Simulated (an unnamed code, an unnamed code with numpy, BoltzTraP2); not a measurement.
# Strain and the band edges of KNaBr2 (invented, CuAu-ordered zincblende type), part 2 of 2

What does a small strain do to the gap and valleys of KNaBr2 (invented, CuAu-ordered zincblende type)? The cell was relaxed beforehand at this level; its volume lies 4.5 % over that of the starting entry.

unnamed code; DFT PBE, scalar-relativistic, plane waves, PAW.

So far. Step 5 (Strained cell: uniform, -0.5 %): The pressure is 0.18 GPa.

**8. Strained cell: along z, +0.5 %**

A stretch along z gives the potentials and stresses for that axis.

The cell differs from the one that the last finished run ended in (a 4.935 → 4.960 Å, c 7.031 → 7.067 Å).

input.yaml reads:

```yaml
crystal:
  lattice:
    - [4.9596035585, 0.0, 0.0]
    - [0.0, 4.9596035585, 0.0]
    - [0.0, 0.0, 7.0665204276]
  atoms:
    - { symbol: Na, position: [0.0, 0.0, 0.0] }
    - { symbol: K, position: [0.5, 0.5, 0.5] }
    - { symbol: Br, position: [0.0, 0.5, 0.2140584013] }
    - { symbol: Br, position: [0.5, 0.0, 0.7859415987] }
kpoints:
  mp_grid: { grid: [4, 4, 4] }
hamiltonian:
  xc: pbe
scf:
  occupations: { method: gaussian, width: 0.01 }
  n_extra_bands: 8
output:
  forces: true
  stress: true
  eigenvalues: true
  eigenstates: { kpoints: [[0.0, 0.0, 0.0], [0.0, 0.0, 0.5]] }
  write_potential: true
  volumetric_format: npy
relax:
  adjacent_minimum: "off"
  f_tol: 0.002
  max_steps: 30
```

Started as:

```bash
dft run input.yaml --threads 2 --pin off --max-ram 5120MiB --backend cpu --events-out ev --progress --plain --runs-dir out
```

Numbers of over 12 decimals in the logs are rounded to 6 here.

The program printed:

```text
[...]
Crystal: 4 atoms, lattice volume = 173.820 Å³
Basis set: ecut = 420 eV, 3403 PW (Γ), exchange–correlation on 72×72×96 points (8 copies of the dense FFT grid, shifted against one another)
Bands: 24, of which v1, the nominal top of the filled ones, is band 16 counted from 1 (15 counted from 0)
Symmetry: 8 space group operations
[...]
k-point 17: bands = [... 12 lower, -1.3658, -1.2237, -1.2080, -1.2080, 5.5654, 5.5654, 6.0464, 7.4291, ... 4 higher]
--- Relaxed structure (2 steps of the walk, 2 accepted, 0 SCFs on fresh bases) ---
  F+E_penalty+E_count = -8596.92571939 eV   max|allowed force component| = 1.907e-3 eV/Å
  atoms:
    - { symbol: Na, position: [0, 0.0, 0.0] }
    - { symbol: K, position: [0.5, 0.5, 0.500000] }
    - { symbol: Br, position: [0, 0.5, 0.214290] }
    - { symbol: Br, position: [0.5, 0.0, 0.785710] }
[key lines of the parts left out:]
SCF converged after 4 iterations
Free energy (F): -8596.925719 eV
Fermi energy:    1.076872 eV
P = ⅓ Tr σ = -0.0541 GPa (-0.541 kbar)
```

Wall time 6.5 s (2 threads of Arm Neoverse V2, shared host); peak memory 0.39 GiB; 13 s of CPU time.

From the run's Fermi level; bands 1 to 16 are filled. Levels at the listed points:

| k1 | k2 | k3 | band 14 (eV) | band 15 (eV) | band 16 (eV) | band 17 (eV) | band 18 (eV) | band 19 (eV) |
| --- | --- | --- | --- | --- | --- | --- | --- | --- |
| 0 | 0 | 0 | -2.107 | -2.062 | -2.062 | 2.046 | 3.935 | 5.258 |
| 0 | 0 | 0.5 | -2.345 | -2.046 | -2.046 | 3.317 | 3.323 | 5.339 |

**9. Strained cell: along z, -0.5 %**

The same strain reversed: the difference of the two runs gives the linear term.

The cell differs from the one that the last finished run ended in (c 7.067 → 6.996 Å).

Edit input.yaml of step 8 so:

```diff
@@ -4,3 +4,3 @@
     - [0.0, 4.9596035585, 0.0]
-    - [0.0, 0.0, 7.0665204276]
+    - [0.0, 0.0, 6.9962067915]
   atoms:
```

The program printed:

```text
[...]
Crystal: 4 atoms, lattice volume = 172.090 Å³
Basis set: ecut = 420 eV, 3371 PW (Γ), exchange–correlation on 72×72×96 points (8 copies of the dense FFT grid, shifted against one another)
Bands: 24, of which v1, the nominal top of the filled ones, is band 16 counted from 1 (15 counted from 0)
Symmetry: 8 space group operations
[...]
--- Relaxed structure (2 steps of the walk, 2 accepted, 0 SCFs on fresh bases) ---
  F+E_penalty+E_count = -8596.92575410 eV   max|allowed force component| = 1.553e-3 eV/Å
  atoms:
    - { symbol: Na, position: [0, 0.0, 0] }
    - { symbol: K, position: [0.500000, 0.500000, 0.500000] }
    - { symbol: Br, position: [0, 0.500000, 0.213860] }
    - { symbol: Br, position: [0.500000, 0.0, 0.786140] }
[key lines of the parts left out:]
SCF converged after 4 iterations
Free energy (F): -8596.925754 eV
Fermi energy:    1.130044 eV
P = ⅓ Tr σ = 0.0578 GPa (0.578 kbar)
```

Wall time 6.4 s (2 threads); peak memory 0.39 GiB.

From the run's Fermi level; bands 1 to 16 are filled. Levels at the listed points:

| k1 | k2 | k3 | band 14 (eV) | band 15 (eV) | band 16 (eV) | band 17 (eV) | band 18 (eV) | band 19 (eV) |
| --- | --- | --- | --- | --- | --- | --- | --- | --- |
| 0 | 0 | 0 | -2.111 | -2.072 | -2.072 | 2.056 | 3.941 | 5.256 |
| 0 | 0 | 0.5 | -2.365 | -2.056 | -2.056 | 3.352 | 3.355 | 5.366 |

**10. Deformation potentials**

Levels of different cells share no zero. Differences between bands need none; single edges are taken against the potential at the nuclei and a deep semicore band.

This step: DFT PBE, scalar-relativistic, plane waves, PAW (unnamed code with numpy post-processing).

This step gave:

- modulus for uniform scaling (Voigt): 11.2 GPa
- conduction volume potential: 0.993 eV, from the deepest semicore band
- valence volume potential: 2.589 eV, from the deepest semicore band
- longitudinal constants: 15.1, 15.1, 12.2 GPa, along x, y and z of the run's Cartesian frame, ions relaxed
- effective acoustic potentials: 0.94, 2.65 eV, electrons and holes, as the scattering model takes them: the volume part, with a shear part where a uniaxial potential or b and d were obtained; below cubic symmetry the r.m.s. over the strain directions that were run, each counted once
- bulk modulus: 11.2 GPa
- volume deformation potential of the gap: -1.596 eV, dE_gap/dlnV
- pressure coefficient of the gap: 142.1 meV/GPa

Central differences at +-0.005; hydro per unit volume strain; mean over a degenerate set; potential at the nuclei: smooth potential under a Gaussian of 0.2 Å, mean over atoms; neither reference gives absolute potentials. Deformation, by row:

| strain | band | point | kx (Å⁻¹) | ky (Å⁻¹) | kz (Å⁻¹) | dE/d(strain), from the electrostatic potential at the nuclei (eV) | the same from the deepest semicore band (eV) | lowest branch less the mean (eV) | highest branch less the mean (eV) |
| --- | --- | --- | --- | --- | --- | --- | --- | --- | --- |
| hydro | conduction | Γ | 0 | 0 | 0 | -0.324 | 0.993 | - | - |
| hydro | valence | Z | 0 | 0 | -0.447 | 1.271 | 2.589 | 0 | 0 |
| xx | conduction | Γ | 0 | 0 | 0 | -0.328 | 1.253 | - | - |
| xx | valence | Z | 0 | 0 | -0.447 | 1.097 | 2.678 | -1.07 | 1.07 |
| zz | conduction | Γ | 0 | 0 | 0 | -0.327 | 0.439 | - | - |
| zz | valence | Z | 0 | 0 | -0.447 | 1.622 | 2.389 | 0 | 0 |

One per cent more volume, by uniform scaling, moves the gap of 4.10 eV by -16 meV.

**11. What came out**

```json
{
 "modulus for uniform scaling (Voigt)": "11.2 GPa",
 "conduction volume potential": "0.993 eV, from the deepest semicore band",
 "valence volume potential": "2.589 eV, from the deepest semicore band",
 "longitudinal constants": "15.1, 15.1, 12.2 GPa, along x, y and z of the run's Cartesian frame, ions relaxed",
 "effective acoustic potentials": "0.94, 2.65 eV, electrons and holes, as the scattering model takes them: the volume part, with a shear part where a uniaxial potential or b and d were obtained; below cubic symmetry the r.m.s. over the strain directions that were run, each counted once",
 "bulk modulus": "11.2 GPa",
 "volume deformation potential of the gap": "-1.596 eV, dE_gap/dlnV",
 "pressure coefficient of the gap": "142.1 meV/GPa"
}
```

**Reading.** The gap changes by -1.60 eV per unit of uniform volume strain, and by 142 meV per GPa of hydrostatic pressure. Uniform shrinking of the cell opens the gap. Differences between bands need no reference. Shifts of a single edge depend on the reference, and neither one used here is absolute. Spin–orbit coupling is left out, which can shift and split bands of the heavier elements. The structure was built on a prototype and is not known to exist; its stability against other structures was not tested.

[Launcher and loader lines and one remark on files are left out of these logs.]

[Logs are printed without paths, hosts, clocks, repeated set-up lines and the standing remarks that a program may print on its own settings, such as how far it seeks lower states.]

[Hosts, paths, dates, database ids (printed as entryN), source tags and the programs' standing remarks are cut or masked in the printed files.]
